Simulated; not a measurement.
# AlAs wire along [111], 26 atoms a period, H-terminated: bands along the axis, part 2 of 2

Wanted: the relaxed geometry and the bands of the AlAs wire along [111], 26 atoms a period, H-terminated.

DFT PBE, plane waves, PAW; relaxation of a wire's period; PAW set soft_1 (the session's first sound run).

So far. Step 2 (Relaxing the period): The cell's length comes to 9.870 Å with spin left out.

**3. The wire at its relaxed period**

This step: DFT PBE, plane waves, PAW; bands of a perfect wire; PAW set soft_1.

At the relaxed period the bands are computed along the axis; those that cross an energy going forward count the channels that a perfect wire would open there.

input.yaml reads:

```yaml
crystal:
  lattice:
    - [17.467, 0.0, 0.0]
    - [0.0, 16.759, 0.0]
    - [0.0, 0.0, 9.8696559436]
  atoms:
    - { symbol: Al, position: [0.251278507, 0.51654466, 0.981188598] }
    - { symbol: Al, position: [0.362283364, 0.717029713, 0.980986641] }
    - { symbol: Al, position: [0.5, 0.500546811, 0.994356157] }
    - { symbol: Al, position: [0.637716636, 0.717029713, 0.980986641] }
    - { symbol: As, position: [0.26850518, 0.492518458, 0.237694194] }
    - { symbol: As, position: [0.377253003, 0.295976252, 0.237305737] }
    - { symbol: As, position: [0.391144932, 0.713776676, 0.23739026] }
    - { symbol: As, position: [0.5, 0.50067737, 0.250122051] }
    - { symbol: As, position: [0.622746997, 0.295976252, 0.237305737] }
    - { symbol: As, position: [0.608855068, 0.713776676, 0.23739026] }
    - { symbol: As, position: [0.73149482, 0.492518458, 0.237694194] }
    - { symbol: H, position: [0.203516436, 0.443581733, 0.29791732] }
    - { symbol: H, position: [0.254371703, 0.566942017, 0.321740541] }
    - { symbol: H, position: [0.30415909, 0.261661407, 0.297577649] }
    - { symbol: H, position: [0.322220082, 0.689424159, 0.321489573] }
    - { symbol: H, position: [0.399334796, 0.796967868, 0.297321164] }
    - { symbol: H, position: [0.432090683, 0.245997161, 0.321237151] }
    - { symbol: H, position: [0.567909317, 0.245997161, 0.321237151] }
    - { symbol: H, position: [0.600665204, 0.796967868, 0.297321164] }
    - { symbol: H, position: [0.69584091, 0.261661407, 0.297577649] }
    - { symbol: H, position: [0.677779918, 0.689424159, 0.321489573] }
    - { symbol: H, position: [0.745628297, 0.566942017, 0.321740541] }
    - { symbol: H, position: [0.796483564, 0.443581733, 0.29791732] }
    - { symbol: Al, position: [0.385165217, 0.431639461, 0.341276173] }
    - { symbol: Al, position: [0.5, 0.638932547, 0.341216751] }
    - { symbol: Al, position: [0.614834783, 0.431639461, 0.341276173] }
    - { symbol: As, position: [0.390939202, 0.434911683, 0.590272068] }
    - { symbol: As, position: [0.5, 0.631864331, 0.590249013] }
    - { symbol: As, position: [0.609060798, 0.434911683, 0.590272068] }
    - { symbol: H, position: [0.30476262, 0.617939894, 0.609939803] }
    - { symbol: H, position: [0.5, 0.265544501, 0.609953915] }
    - { symbol: H, position: [0.69523738, 0.617939894, 0.609939803] }
    - { symbol: H, position: [0.318782752, 0.391504886, 0.6350191] }
    - { symbol: H, position: [0.5, 0.71864845, 0.635253547] }
    - { symbol: H, position: [0.681217248, 0.391504886, 0.6350191] }
    - { symbol: Al, position: [0.376733385, 0.574754883, 0.677952176] }
    - { symbol: Al, position: [0.5, 0.352150593, 0.677850793] }
    - { symbol: Al, position: [0.623266615, 0.574754883, 0.677952176] }
    - { symbol: As, position: [0.38089373, 0.572143724, 0.926934457] }
    - { symbol: As, position: [0.5, 0.357168962, 0.926865845] }
    - { symbol: As, position: [0.61910627, 0.572143724, 0.926934457] }
    - { symbol: H, position: [0.189172639, 0.58590808, 0.971326541] }
    - { symbol: H, position: [0.237205782, 0.428643184, 0.925015045] }
    - { symbol: H, position: [0.309056743, 0.298681927, 0.923623965] }
    - { symbol: H, position: [0.273513568, 0.738162782, 0.971569541] }
    - { symbol: H, position: [0.415779891, 0.177161781, 0.972302601] }
    - { symbol: H, position: [0.428148733, 0.773486358, 0.923907174] }
    - { symbol: H, position: [0.571851267, 0.773486358, 0.923907174] }
    - { symbol: H, position: [0.584220109, 0.177161781, 0.972302601] }
    - { symbol: H, position: [0.690943257, 0.298681927, 0.923623965] }
    - { symbol: H, position: [0.726486432, 0.738162782, 0.971569541] }
    - { symbol: H, position: [0.762794218, 0.428643184, 0.925015045] }
    - { symbol: H, position: [0.810827361, 0.58590808, 0.971326541] }
    - { symbol: Al, position: [0.389016549, 0.267920722, 0.981040531] }
    - { symbol: Al, position: [0.610983451, 0.267920722, 0.981040531] }
    - { symbol: Al, position: [0.748721493, 0.51654466, 0.981188598] }
kpoints:
  mp_grid: { grid: [1, 1, 9] }
  band_path: { path: ["Γ", Z], npoints: 90 }
scf:
  occupations: { method: fermi_dirac, width: 0.05 }
hamiltonian:
  xc: pbe
  pseudopotentials: { kind: paw, paw: { folder: soft_1 } }
output:
  dos: { e_range: [-5, 4] }
  write_potential: true
  write_density: true
  volumetric_format: npy
```

Run with:

```bash
$ dft run input.yaml --threads 4 --pin off --max-ram 16384MiB --backend cpu --events-out ev --progress --plain --runs-dir out
```

Numbers of over 12 decimals in the logs are rounded to 6 here.

The log of the run:

```text
[...]
Crystal: 56 atoms, lattice volume = 2889.139 Å³
Basis set: ecut = 420 eV, 56535 PW (Γ)
Bands: 188, of which v1, the nominal top of the filled ones, is band 132 counted from 1 (131 counted from 0)
Symmetry: 2 space group operations
[...]
k-points: 5 of 9 (time reversal used)
[...]
SCF iter   1: F=—  HF=-70606.281506 eV  |F-HF|=—  |Δ(HF+E_count)|=         —  Δρ=3.45e-2  dr2=3.60e1  ethr=3.10e-3  ⟨swp⟩=7.0  Hψ=4337  notcnv=0  defer=57
[...]
SCF iter  11: F=-70594.559370 eV  HF=-70594.559370 eV  |F-HF|=2.94e-9  |Δ(HF+E_count)|=   1.03e-7  Δρ=4.54e-7  dr2=1.19e-8  ethr=3.79e-11  ⟨swp⟩=17.4  Hψ=5612  notcnv=0
SCF 1 converged in 11 iterations: F = -70594.559370 eV  dr2 = 1.19e-8
[...]
NSCF: frozen V_eff on 91 k-points
WARN: pass on a band path, mesh or list of k-points: the 91 k-points are solved 16 at a time at the most, because the 14.40 GiB of host memory that the pass is priced against does not hold them all with the solver's workspace as planned. The pass can take longer, above all where fewer k-points are solved at a time than the run has threads. As a rule a larger memory budget leaves room for more at once. The budget is what a run with no `--max-ram-frac` typed is planned for, 0.8 of the host's memory or its container's limit. More memory there lifts it, and so does a share over 0.88 that is typed (of such a share the budget is ten elevenths): [rest of the remark cut]
WARN: The output density's exchange-correlation potential varies sharply where the density is thin. Do not read a vacuum level from v_tot or v_xc, or from such a field of the output density. On a cell that repeats whose density bears no net charge and no dipole along the vacuum's axis use v_es (v_loc + v_h of the components); under efield.dipole_correction with no amplitude use v_es + v_field, which holds any externa [...]
SCF converged after 11 iterations
Free energy (F): -70594.559370 eV
[...]
Internal energy: -70594.559370 eV  (E = F + TS)
E sigma→0 (E₀):  -70594.559370 eV
Fermi energy:    -1.854017 eV
[...]
--- Band table (eV; the first three rows and the last of 5) ---
  k-point 0: bands = [... 128 lower, -3.6923, -3.6916, -3.5894, -3.4103, -0.2683, -0.1702, -0.0663, -0.0643, ... 52 higher]
  k-point 1: bands = [... 128 lower, -3.6926, -3.6920, -3.5866, -3.4532, -0.2532, -0.1330, -0.0596, -0.0573, ... 52 higher]
  k-point 2: bands = [... 128 lower, -3.6938, -3.6933, -3.5802, -3.5767, -0.2133, -0.0441, -0.0377, -0.0341, ... 52 higher]
  k-point 4: bands = [... 128 lower, -3.8426, -3.6995, -3.6987, -3.5700, -0.1434, -0.0707, -0.0639, -0.0150, ... 52 higher]
```

Wall time 31 min (4 threads of Arm Neoverse V1, shared host); peak memory 12 GiB; 2.1 h of CPU time.

Numbers from this step:

```yaml
band_gap: 3.142 eV
```

The electronic bands at the labelled points (eV, zero at the Fermi level; v1 is the highest filled band, c1 the lowest empty one):

```csv
point,v4,v3,v2,v1,c1,c2,c3,c4
Γ,-1.84,-1.84,-1.74,-1.56,1.59,1.68,1.79,1.79
halfway,-1.84,-1.84,-1.76,-1.72,1.65,1.82,1.83,1.83
Z,-1.99,-1.85,-1.85,-1.72,1.71,1.78,1.78,1.83
```

The gap is 3.14 eV, with spin left out.

On this path the gap is direct, 3.14 eV, with the valence top at Γ and the conduction bottom at Γ.

**4. What came out**

```yaml
cell_length_pbe: 9.870 Å
gap_pbe: 3.14 eV
```

**Reading.** Under PBE the cell's length is 9.87 Å, and a gap of 3.14 eV makes it a semiconductor. Plain hydrogen on a compound's surface is a simple closure: it may leave surface states, and facets that end in unlike atoms put a field across the wire, both of which shrink the gap.

[Logs are printed without paths, hosts, clocks, repeated set-up lines and the standing remarks that a program may print on its own settings, such as how far it seeks lower states.]

[Hosts, paths, dates, database ids (printed as entryN), source tags and the programs' standing remarks are cut or masked in the printed files.]
